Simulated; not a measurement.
# Polarity and tunnelling in Ru/BeO/Pd, part 2 of 6

Both polarities of the barrier in Ru/BeO/Pd, relaxed and compared. The lower electrode is Ru hcp(0001), the upper one Pd fcc(111); the barrier is BeO wurtzite(0001) (whole bilayers). In the first transport cell, after relaxation, the nearest pair of electrode and barrier is Ru–O at 2.15 Å, along the normal, at the lower face and Pd–Be at 2.39 Å, along the normal, at the upper one. All share a net of side 2.71 Å, which strains the lower electrode by -0.4 %, the upper one by -2.7 % and the barrier by +0.0 %, against typed lattice constants near PBE's. The first steps treat the bulk electrodes alone.

PBE DFT, plane waves, PAW files (the session's first sound run).

So far: The structure; The strained electrode, 2 atoms, electrode Ru hcp(0001).

### 3. Layer spacing of the electrode, 3 atoms, electrode Pd fcc(111)

System of this step: Pd. It takes space group R-3m (No. 166, trigonal). The conventional cell has a = 2.710 Å, b = 2.710 Å, c = 6.955 Å, α = 90.00°, β = 90.00°, γ = 120.00°. Nearest to Pd lie 12 Pd at 2.71 to 2.80 Å.

The electrode is held to the junction's net and relaxed along the normal; its spacing is used for the ideal lead layers.

input.yaml

```yaml
crystal:
  lattice:
    - [2.71, 0.0, 0.0]
    - [-1.355, 2.3469288443, 0.0]
    - [0.0, 0.0, 6.954594267]
  atoms:
    - { symbol: Pd, position: [0.0, 0.0, 0.0] }
    - { symbol: Pd, position: [0.3333333333, 0.6666666667, 0.3333333333] }
    - { symbol: Pd, position: [0.6666666667, 0.3333333333, 0.6666666667] }
kpoints:
  mp_grid: { grid: [18, 18, 5] }
scf:
  occupations: { method: fermi_dirac, width: 0.1 }
  max_iter: 150
hamiltonian:
  xc: pbe
relax:
  f_tol: 0.01
  max_steps: 40
  cell: { fix: [a, b, angles] }
```

The run is started by

```console
$ dft run input.yaml --threads 4 --pin off --max-ram 12288MiB --backend cpu --events-out ev --progress --plain --runs-dir out
```

Numbers of over 12 decimals in the logs are rounded to 6 here.

The program printed:

```text
[...]
Crystal: 3 atoms, lattice volume = 44.232 Å³
Basis set: ecut = 420 eV, 869 PW (Γ), exchange–correlation on 40×40×96 points (8 copies of the dense FFT grid, shifted against one another)
Bands: 33, of which v1, the nominal top of the filled ones, is band 27 counted from 1 (26 counted from 0)
Symmetry: 36 space group operations
[...]
k-points: 165 of 1620
[...]
SCF iter   1: F=—  HF=-20918.583414 eV  |F-HF|=—  |Δ(HF+E_count)|=         —  Δρ=3.95e-3  dr2=5.02e-3  ethr=1.77e-3  ⟨swp⟩=5.4  Hψ=22181  notcnv=0
[...]
SCF iter   6: F=-20918.583259 eV  HF=-20918.583259 eV  |F-HF|=1.79e-9  |Δ(HF+E_count)|=   4.66e-8  Δρ=4.41e-6  dr2=5.08e-9  ethr=1.85e-10  ⟨swp⟩=3.8  Hψ=15663  notcnv=0
SCF 1 converged in 6 iterations: F = -20918.583259 eV  dr2 = 5.08e-9
[...]
relax step   1: F+E_penalty+E_count = -20918.58325884 eV  Δ(F+E_penalty+E_count) = +0.000e0 eV  max|allowed force component| = 7.157e-27 eV/Å  Δτ_max = 0.0000 Å  P = +7.977 GPa  Ω = 44.232 Å³  fix = [a, b, alpha, beta, gamma]  reactions: a +10.777, b +10.777 GPa  (6 SCF iters, dr2 threshold 1.00e-7 eV, accepted)
Crystal: 3 atoms, lattice volume = 44.739 Å³
Basis set: ecut = 420 eV, 881 PW (Γ), exchange–correlation on 40×40×96 points (8 copies of the dense FFT grid, shifted against one another)
[...]
SCF iter   6: F=-20918.585535 eV  HF=-20918.585535 eV  |F-HF|=4.00e-10  |Δ(HF+E_count)|=   2.61e-8  Δρ=4.55e-6  dr2=7.46e-9  ethr=1.42e-10  ⟨swp⟩=2.0  Hψ=15270  notcnv=0
SCF 2 converged in 6 iterations: F = -20918.585535 eV  dr2 = 7.46e-9
relax step   2: F+E_penalty+E_count = -20918.58553514 eV  Δ(F+E_penalty+E_count) = -2.276e-3 eV  max|allowed force component| = 3.222e-27 eV/Å  Δτ_max = 0.0000 Å  P = +5.928 GPa  Ω = 44.739 Å³  energy of the carried Pulay correction = -2.124e-4 eV  fix = [a, b, alpha, beta, gamma]  reactions: a +9.268, b +9.268 GPa  (6 SCF iters, dr2 threshold 3.00e-7 eV, accepted)
Crystal: 3 atoms, lattice volume = 44.617 Å³
[...]
SCF iter   6: F=-20918.585883 eV  HF=-20918.585883 eV  |F-HF|=3.64e-12  |Δ(HF+E_count)|=   2.30e-9  Δρ=8.83e-7  dr2=2.43e-10  ethr=1.02e-11  ⟨swp⟩=1.0  Hψ=12251  notcnv=0
SCF 3 converged in 6 iterations: F = -20918.585883 eV  dr2 = 2.43e-10
relax step   3: F+E_penalty+E_count = -20918.58588269 eV  Δ(F+E_penalty+E_count) = -3.475e-4 eV  max|allowed force component| = 4.114e-28 eV/Å  Δτ_max = 0.0000 Å  P = +6.402 GPa  Ω = 44.617 Å³  energy of the carried Pulay correction = -1.617e-4 eV  fix = [a, b, alpha, beta, gamma]  reactions: a +9.617, b +9.617 GPa  (6 SCF iters, dr2 threshold 3.00e-7 eV, accepted)
[...]
SCF iter   8: F=-20918.586048 eV  HF=-20918.586048 eV  |F-HF|=3.64e-12  |Δ(HF+E_count)|=  1.09e-11  Δρ=7.65e-10  dr2=1.91e-16  ethr=1.00e-12  ⟨swp⟩=2.0  Hψ=13688  notcnv=0
SCF 4 converged in 8 iterations: F = -20918.586048 eV  dr2 = 1.91e-16
relax step   4: F+E_penalty+E_count = -20918.58604780 eV  Δ(F+E_penalty+E_count) = -1.651e-4 eV  max|allowed force component| = 6.545e-29 eV/Å  Δτ_max = 0.0000 Å  P = +6.395 GPa  Ω = 44.617 Å³  fix = [a, b, alpha, beta, gamma]  reactions: a +9.612, b +9.612 GPa  stress off target by 3.96e-2 GPa on what of the cell is left free  SCF on the basis re-selected at this cell (its energy is not comparable with the rows above)  (8 SCF iters)
[...]
SCF converged after 8 iterations
Free energy (F): -20918.586048 eV
[...]
Internal energy: -20918.406551 eV  (E = F + TS)
E sigma→0 (E₀):  -20918.496300 eV
Entropy (-TS):   -0.179497 eV (-59.832 meV/atom)
Fermi energy:    19.627795 eV
[...]
--- Stress (GPa, compression-positive) ---
        9.612358      -0.000000       0.000000
        0.000000       9.612358      -0.000000
        0.000000      -0.000000      -0.039561
  P = ⅓ Tr σ = 6.3951 GPa (63.951 kbar)
--- Relaxed structure (3 steps of the walk, 3 accepted, 1 SCFs on fresh bases) ---
[...]
cell:  # Å, volume = 44.6174 Å³
    - [2.710000, 0, 0]
    - [-1.355000, 2.346929, 0]
    - [0, 0, 7.015120]
  atoms:
    - { symbol: Pd, position: [0, 0, 0] }
    - { symbol: Pd, position: [0.333333, 0.666667, 0.333333] }
    - { symbol: Pd, position: [0.666667, 0.333333, 0.666667] }
```

It took 7.6 s on 4 threads of Arm Neoverse V2, shared host; peak memory 0.46 GiB; 29 s of CPU time.

Relaxation path:

| step | energy less that of the first step (eV) | largest force component (eV/Å) | pressure (GPa) | volume (Å³) |
| --- | --- | --- | --- | --- |
| 1 | 0.0000 | 0.0000 | 7.98 | 44.23 |
| 2 | -0.0023 | 0.0000 | 5.93 | 44.74 |
| 3 | -0.0026 | 0.0000 | 6.40 | 44.62 |
| 4* | -0.0028 | 0.0000 | 6.40 | 44.62 |

Relaxation steps marked * repeat the geometry before them on a plane-wave basis chosen anew for their cell, so energy and pressure can jump there.

The run keeps the 36 symmetry operations that it works with, so distortions that break them were not tested.

```
conventional cell, symmetrised  before  after  change
                         a (Å)   2.710  2.710  +0.0 %
                         b (Å)   2.710  2.710  +0.0 %
                         c (Å)   6.955  7.015  +0.9 %
              volume (Å³/atom)   14.74  14.87  +0.9 %
```

The relaxed structure:

```cif
data_structure
_symmetry_space_group_name_H-M 'P 1'
_symmetry_Int_Tables_number 1
_cell_length_a 2.7100
_cell_length_b 2.7100
_cell_length_c 7.0151
_cell_angle_alpha 90.000
_cell_angle_beta 90.000
_cell_angle_gamma 120.000
_cell_volume 44.62
loop_
_atom_site_label
_atom_site_type_symbol
_atom_site_fract_x
_atom_site_fract_y
_atom_site_fract_z
_atom_site_occupancy
Pd1 Pd 0.00000 0.00000 0.00000 1
Pd2 Pd 0.33333 0.66667 0.33333 1
Pd3 Pd 0.66667 0.33333 0.66667 1
```

Numbers from this step:

```yaml
free_energy: -20918.5860 eV
fermi_energy: 19.63 eV
pressure: 6.395 GPa
```

The cell grew by 0.9 % in volume.

### 4. Relaxation, polarity O face on the lower electrode

System of this step: Ru/BeO/Pd. The cell holds 16 atoms: 4 Ru, 4 O, 4 Be and 4 Pd. Cell: a = 2.710 Å, b = 2.710 Å, c = 41.117 Å, α = 90.0°, β = 90.0°, γ = 120.0°. Vacuum lies along c.

The starting distances are typed guesses, too rough for a quantity that is exponential in distance. A short slab in vacuum serves: only the barrier and the layers next to it are taken over, and later cells can add or drop layers in the barrier's middle. The dipole correction removes the field that unlike faces would set up across the vacuum.

input.yaml

```yaml
crystal:
  lattice:
    - [2.71, 0.0, 0.0]
    - [-1.355, 2.3469288443, 0.0]
    - [0.0, 0.0, 41.1173549288]
  atoms:
    - { symbol: Ru, position: [0.0, 0.0, 0.1945650447] }
    - { symbol: Ru, position: [0.33333333, 0.66666667, 0.2468670526] }
    - { symbol: Ru, position: [0.0, 0.0, 0.2991690604] }
    - { symbol: Ru, position: [0.33333333, 0.66666667, 0.3514710683] }
    - { symbol: O, position: [0.33333333, 0.66666667, 0.4042468367] }
    - { symbol: Be, position: [0.66666667, 0.33333333, 0.4174091619] }
    - { symbol: O, position: [0.66666667, 0.33333333, 0.457752224] }
    - { symbol: Be, position: [0.33333333, 0.66666667, 0.4709145492] }
    - { symbol: O, position: [0.33333333, 0.66666667, 0.5112576112] }
    - { symbol: Be, position: [0.66666667, 0.33333333, 0.5244199365] }
    - { symbol: O, position: [0.66666667, 0.33333333, 0.5647629985] }
    - { symbol: Be, position: [0.33333333, 0.66666667, 0.5779253238] }
    - { symbol: Pd, position: [0.33333333, 0.66666667, 0.6362948372] }
    - { symbol: Pd, position: [0.66666667, 0.33333333, 0.6926748766] }
    - { symbol: Pd, position: [0.0, 0.0, 0.7490549159] }
    - { symbol: Pd, position: [0.33333333, 0.66666667, 0.8054349553] }
kpoints:
  mp_grid: { grid: [12, 12, 1] }
scf:
  occupations: { method: fermi_dirac, width: 0.1 }
  max_iter: 150
hamiltonian:
  xc: pbe
efield:
  axis: 3
  dipole_correction: true
relax:
  f_tol: 0.04
  max_steps: 90
output:
  forces: true
```

The program printed:

```text
[...]
Crystal: 16 atoms, lattice volume = 261.514 Å³
Basis set: ecut = 420 eV, 5183 PW (Γ), exchange–correlation on 40×40×576 points (8 copies of the dense FFT grid, shifted against one another)
Bands: 101, of which v1, the nominal top of the filled ones, is band 84 counted from 1 (83 counted from 0)
Symmetry: 6 space group operations
[...]
k-points: 19 of 144 (time reversal used)
[...]
SCF iter   1: F=—  HF=-54056.750015 eV  |F-HF|=—  |Δ(HF+E_count)|=         —  Δρ=4.98e-2  dr2=4.82e2  ethr=1.77e-3  p=-0.029 e·Å  D=-2.00e-2 V/Å  ΔV_dip=0.82 eV  dr2_dipole=5.16e2  V_vac-E_F(+/−)=5.09/4.26 eV  ⟨swp⟩=7.6  Hψ=8469  notcnv=0  defer=36
efield: sawtooth ramp at fractional position 0.9500 (placed from the atoms, in the widest stretch of the axis that holds none; the zero of the levels goes with the place), width 0.1000; the density the first Hamiltonian is built on has a dipole p = -0.029 e·Å; the dipole correction subtracts the counter field D = -2.00e-2 V/Å, which shifts the + side's vacuum level by +0.82 eV against the − side's; the planar-averaged density in the ramp window peaks in size at 1.4e-4 e/Å³
[...]
SCF iter   2: F=—  HF=-54055.843318 eV  |F-HF|=—  |Δ(HF+E_count)|=   9.07e-1  Δρ=1.06e-2  dr2=1.03e0  ethr=1.77e-3  p=-0.017 e·Å  D=-1.19e-2 V/Å  ΔV_dip=0.49 eV  dr2_dipole=5.86e-2  V_vac-E_F(+/−)=5.28/4.79 eV  ⟨swp⟩=2.7  Hψ=2405  notcnv=1  defer=71
[...]
SCF iter   9: F=-54055.833426 eV  HF=-54055.833434 eV  |F-HF|=7.37e-6  |Δ(HF+E_count)|=   2.11e-6  Δρ=3.05e-5  dr2=8.68e-6  ethr=2.38e-8  p=-0.009 e·Å  D=-6.02e-3 V/Å  ΔV_dip=0.25 eV  dr2_dipole=8.79e-7  V_vac-E_F(+/−)=5.26/5.01 eV  ⟨swp⟩=4.2  Hψ=5746  notcnv=0
SCF 1 converged in 9 iterations: F = -54055.833426 eV  dr2 = 8.68e-6
[...]
relax step   1: F+E_penalty+E_count = -54055.83342628 eV  Δ(F+E_penalty+E_count) = +0.000e0 eV  max|allowed force component| = 7.682e-1 eV/Å  Δτ_max = 0.0000 Å  (9 SCF iters, dr2 threshold 4.00e-5 eV, accepted)
[...]
SCF iter   1: F=—  HF=-54056.034217 eV  |F-HF|=—  |Δ(HF+E_count)|=         —  Δρ=1.57e-2  dr2=5.33e0  ethr=3.10e-3  p=-0.009 e·Å  D=-6.02e-3 V/Å  ΔV_dip=0.25 eV  dr2_dipole=4.33e0  V_vac-E_F(+/−)=5.26/5.01 eV  ⟨swp⟩=5.3  Hψ=4728  notcnv=0  defer=56
efield: sawtooth ramp at fractional position 0.9500 (handed on by an earlier solve), width 0.1000; the density the first Hamiltonian is built on has a dipole p = -0.009 e·Å; the dipole correction subtracts the counter field D = -6.02e-3 V/Å, which shifts the + side's vacuum level by +0.25 eV against the − side's; the planar-averaged density in the ramp window peaks in size at 1.1e-5 e/Å³
[...]
SCF iter   2: F=—  HF=-54055.983430 eV  |F-HF|=—  |Δ(HF+E_count)|=   5.08e-2  Δρ=7.46e-3  dr2=4.62e-1  ethr=3.10e-3  p=-0.008 e·Å  D=-5.85e-3 V/Å  ΔV_dip=0.24 eV  dr2_dipole=4.81e-2  V_vac-E_F(+/−)=5.16/4.92 eV  ⟨swp⟩=2.1  Hψ=2400  notcnv=0  defer=64
[...]
SCF iter   8: F=-54055.914608 eV  HF=-54055.914612 eV  |F-HF|=4.70e-6  |Δ(HF+E_count)|=   4.10e-6  Δρ=2.29e-5  dr2=5.89e-6  ethr=2.20e-8  p=-0.011 e·Å  D=-7.82e-3 V/Å  ΔV_dip=0.32 eV  dr2_dipole=2.20e-7  V_vac-E_F(+/−)=5.26/4.94 eV  ⟨swp⟩=4.4  Hψ=6069  notcnv=0
SCF 2 converged in 8 iterations: F = -54055.914608 eV  dr2 = 5.89e-6
relax step   2: F+E_penalty+E_count = -54055.91460756 eV  Δ(F+E_penalty+E_count) = -8.118e-2 eV  max|allowed force component| = 5.369e-1 eV/Å  Δτ_max = 0.1944 Å  (8 SCF iters, dr2 threshold 3.69e-5 eV, accepted)
SCF iter   1: F=—  HF=-54055.938142 eV  |F-HF|=—  |Δ(HF+E_count)|=         —  Δρ=3.58e-3  dr2=8.75e-2  ethr=1.43e-3  p=-0.011 e·Å  D=-7.82e-3 V/Å  ΔV_dip=0.32 eV  dr2_dipole=1.34e-2  V_vac-E_F(+/−)=5.26/4.94 eV  ⟨swp⟩=3.3  Hψ=3217  notcnv=0  defer=70
[...]
SCF iter   6: F=-54055.933607 eV  HF=-54055.933608 eV  |F-HF|=6.46e-7  |Δ(HF+E_count)|=   5.03e-7  Δρ=2.71e-5  dr2=3.88e-6  ethr=1.07e-8  p=-0.011 e·Å  D=-7.46e-3 V/Å  ΔV_dip=0.31 eV  dr2_dipole=1.37e-7  V_vac-E_F(+/−)=5.27/4.96 eV  ⟨swp⟩=4.8  Hψ=6565  notcnv=0
SCF 3 converged in 6 iterations: F = -54055.933607 eV  dr2 = 3.88e-6
relax step   3: F+E_penalty+E_count = -54055.93360732 eV  Δ(F+E_penalty+E_count) = -1.900e-2 eV  max|allowed force component| = 2.103e-1 eV/Å  Δτ_max = 0.0337 Å  (6 SCF iters, dr2 threshold 1.80e-5 eV, accepted)
[...]
relax step   4: F+E_penalty+E_count = -54055.93898874 eV  Δ(F+E_penalty+E_count) = -5.381e-3 eV  max|allowed force component| = 1.201e-1 eV/Å  Δτ_max = 0.0149 Å  (5 SCF iters, dr2 threshold 6.79e-6 eV, accepted)
[...]
relax step   5: F+E_penalty+E_count = -54055.93962833 eV  Δ(F+E_penalty+E_count) = -6.396e-4 eV  max|allowed force component| = 7.162e-2 eV/Å  Δτ_max = 0.0121 Å  (6 SCF iters, dr2 threshold 2.21e-6 eV, accepted)
[...]
relax step   6: F+E_penalty+E_count = -54055.93977761 eV  Δ(F+E_penalty+E_count) = -1.493e-4 eV  max|allowed force component| = 4.400e-2 eV/Å  Δτ_max = 0.0048 Å  (6 SCF iters, dr2 threshold 1.67e-6 eV, accepted)
SCF iter   1: F=—  HF=-54055.939449 eV  |F-HF|=—  |Δ(HF+E_count)|=         —  Δρ=2.52e-4  dr2=4.10e-4  ethr=2.81e-6  p=-0.011 e·Å  D=-7.49e-3 V/Å  ΔV_dip=0.31 eV  dr2_dipole=1.95e-4  V_vac-E_F(+/−)=5.27/4.96 eV  ⟨swp⟩=2.1  Hψ=3298  notcnv=0  defer=67
[...]
SCF iter   6: F=-54055.939883 eV  HF=-54055.939883 eV  |F-HF|=7.28e-12  |Δ(HF+E_count)|=   4.20e-8  Δρ=2.00e-6  dr2=2.00e-8  ethr=5.95e-11  p=-0.011 e·Å  D=-7.50e-3 V/Å  ΔV_dip=0.31 eV  dr2_dipole=6.14e-9  V_vac-E_F(+/−)=5.27/4.96 eV  ⟨swp⟩=5.0  Hψ=7063  notcnv=0
SCF 7 converged in 6 iterations: F = -54055.939883 eV  dr2 = 2.00e-8
relax step   7: F+E_penalty+E_count = -54055.93988347 eV  Δ(F+E_penalty+E_count) = -1.059e-4 eV  max|allowed force component| = 6.414e-3 eV/Å  Δτ_max = 0.0025 Å  (6 SCF iters, accepted)
SCF converged after 6 iterations
Free energy (F): -54055.939883 eV
[...]
Internal energy: -54055.572616 eV  (E = F + TS)
E sigma→0 (E₀):  -54055.756250 eV
Entropy (-TS):   -0.367267 eV (-22.954 meV/atom)
Fermi energy:    9.452306 eV
Dipole field:    D = -0.007596 V/Å  (p = -0.010978 e·Å, saw-weighted, corrected)
Work function:   Φ+ = 5.2686 eV   Φ− = 4.9562 eV
Levels:          The Fermi level and band energies are counted from a zero that moves with the ramp; work functions are not
[...]
--- Forces (eV/Å), atoms counted from 1 ---
  atom   1  Ru     0.00000000    -0.00000000    -0.00061357
  atom   2  Ru     0.00000000    -0.00000000     0.00019368
  atom   3  Ru     0.00000000     0.00000000    -0.00026382
  atom   4  Ru     0.00000000    -0.00000000     0.00209564
  atom   5  O      0.00000000     0.00000000    -0.00641168
  atom   6  Be     0.00000000     0.00000000     0.00299737
  atom   7  O      0.00000000    -0.00000000     0.00125735
  atom   8  Be     0.00000000    -0.00000000    -0.00272325
  atom   9  O      0.00000000     0.00000000     0.00598687
  atom  10  Be     0.00000000     0.00000000     0.00009041
  atom  11  O      0.00000000    -0.00000000    -0.00043874
  atom  12  Be     0.00000000    -0.00000000    -0.00185430
  atom  13  Pd     0.00000000     0.00000000    -0.00017781
  atom  14  Pd    -0.00000000     0.00000000    -0.00022357
  atom  15  Pd     0.00000000    -0.00000000     0.00009980
  atom  16  Pd    -0.00000000    -0.00000000     0.00002907
  max |Σ_I F_I| component: 4.35e-5 eV/Å
--- Relaxed structure (7 steps of the walk, 7 accepted, 0 SCFs on fresh bases) ---
  F+E_penalty+E_count = -54055.93988347 eV   max|allowed force component| = 6.414e-3 eV/Å
  atoms:
    - { symbol: Ru, position: [1.8835806207877103e-17, -4.857225732735059e-17, 0.198303] }
    - { symbol: Ru, position: [0.333333, 0.666667, 0.249039] }
    - { symbol: Ru, position: [1.6436179917675206e-17, -4.857225732735059e-17, 0.301674] }
    - { symbol: Ru, position: [0.333333, 0.666667, 0.351796] }
    - { symbol: O, position: [0.333333, 0.666667, 0.403980] }
    - { symbol: Be, position: [0.666667, 0.333333, 0.415648] }
    - { symbol: O, position: [0.666667, 0.333333, 0.456931] }
    - { symbol: Be, position: [0.333333, 0.666667, 0.469454] }
    - { symbol: O, position: [0.333333, 0.666667, 0.510497] }
    - { symbol: Be, position: [0.666667, 0.333333, 0.523015] }
    - { symbol: O, position: [0.666667, 0.333333, 0.564217] }
    - { symbol: Be, position: [0.333333, 0.666667, 0.576706] }
    - { symbol: Pd, position: [0.333333, 0.666667, 0.634781] }
    - { symbol: Pd, position: [0.666667, 0.333333, 0.692562] }
    - { symbol: Pd, position: [1.2356169059685155e-17, -4.857225732735059e-17, 0.749462] }
    - { symbol: Pd, position: [0.333333, 0.666667, 0.806155] }
```

The job ended after 62 s (4 threads; peak memory 1.1 GiB; 4 min of CPU time).

This run has no spin polarisation, although Ru can carry a moment.

Relaxation path:

```
step  energy less that of the first step (eV)  largest force component (eV/Å)
   1                                   0.0000                          0.7682
   2                                  -0.0812                          0.5369
   3                                  -0.1002                          0.2103
   4                                  -0.1056                          0.1201
   5                                  -0.1062                          0.0716
   6                                  -0.1064                          0.0440
   7                                  -0.1065                          0.0064
```

The run keeps the 6 symmetry operations that it works with, so distortions that break them were not tested.

The atoms that moved most (Å):

```csv
atom,dx,dy,dz,length
Ru1,0.000,0.000,0.154,0.154
Ru3,0.000,0.000,0.103,0.103
Ru2,0.000,0.000,0.089,0.089
Be6,0.000,0.000,-0.072,0.072
Pd13,0.000,0.000,-0.062,0.062
Be8,0.000,0.000,-0.060,0.060
Be10,0.000,0.000,-0.058,0.058
Be12,0.000,0.000,-0.050,0.050
```

This step gave:

* free energy: -54055.9399 eV
* Fermi energy: 9.452 eV
* work function, upper face: 5.269 eV
* work function, lower face: 4.956 eV
* dipole moment: -0.01098 e·Å
* dipole field: -0.007596 V/Å

The largest force component on a free atom ends at 0.0064 eV/Å. The work functions of the outer faces are 4.96 and 5.27 eV.

(Part 2 of 6 ends here.)

[Logs are printed without paths, hosts, clocks, repeated set-up lines and the standing remarks that a program may print on its own settings, such as how far it seeks lower states.]

[Hosts, paths, dates, database ids (printed as entryN), source tags and the programs' standing remarks are cut or masked in the printed files.]
